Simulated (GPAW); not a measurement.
Records of electronic-structure calculations.

**diamond-type (Si)₁₋ₓ(Ge)ₓ at x = 0: the Si K absorption edge**

It takes space group Fd-3m (No. 227, cubic). Conventional cell: a = 5.431 Å, b = 5.431 Å, c = 5.431 Å, α = 90.00°, β = 90.00°, γ = 90.00°. Nearest to Si lie 4 Si at 2.35 Å. 16-atom diamond-type cell, 0 of 16 Si sites taken by Ge at random, lattice constants typed for the ends and interpolated (Vegard).

| Property | Result |
| --- | --- |
| method | X-ray absorption from dipole matrix elements to empty bands, plane-wave PAW LDA (and 1 further level or step) |
| program | GPAW 26.7.0 |
| settings of one run | absorber element Si, edge K, core hole XCH, cutoff 400 eV, 3×3×3 k-mesh, smearing width 0.04 eV, charge keyword -1 e, hole distance 7.681 Å, k mesh spectrum 4×4×4, empty bands 164, core width tabulated 0.48 eV |
| cost | 3 runs, 95 s in all on 4 MPI ranks of Arm Neoverse V2, shared host (the runs of this entry) |
| absorber and edge | Si K, atom 1 of the ground-state input (counted from 1) |
| surroundings | 4 Si at 2.35 Å (tetrahedral) |
| highest intensity below 16 eV | 3.6 eV above the zero, height 1.71 |
| photon energy of the zero, with the added terms | 1828.7 eV (raw 1843.5 eV; LDA puts this hole about 8 eV below PBE, itself good to a few eV) |

The Si K edge of atom 1, with 4 Si at 2.35 Å (tetrahedral), has its highest intensity of the first 16 eV at 3.6 eV above the zero, near 1832 eV in photon energy (LDA puts this hole about 8 eV below PBE, itself good to a few eV), 1.7 times the mean level of the first 20 eV (Gaussian full width 0.9 eV up to 4 eV, rising linearly to 3.5 eV at 25 eV). The mesh is coarse (0.25 Å⁻¹ between points), so small maxima may be mesh ripples.

[Hosts, paths, dates, database ids (printed as entryN), source tags and the programs' standing remarks are cut or masked in the printed files.]

[Lists of maxima count a maximum above −3 eV only where it reaches 4 % of the highest in the window and stands out from its surroundings by 2 % of it (1.5 % where it reaches 55 %); shoulders and weaker maxima are passed over, and of the rest the first, up to two pre-edge ones and the few strongest are named.]
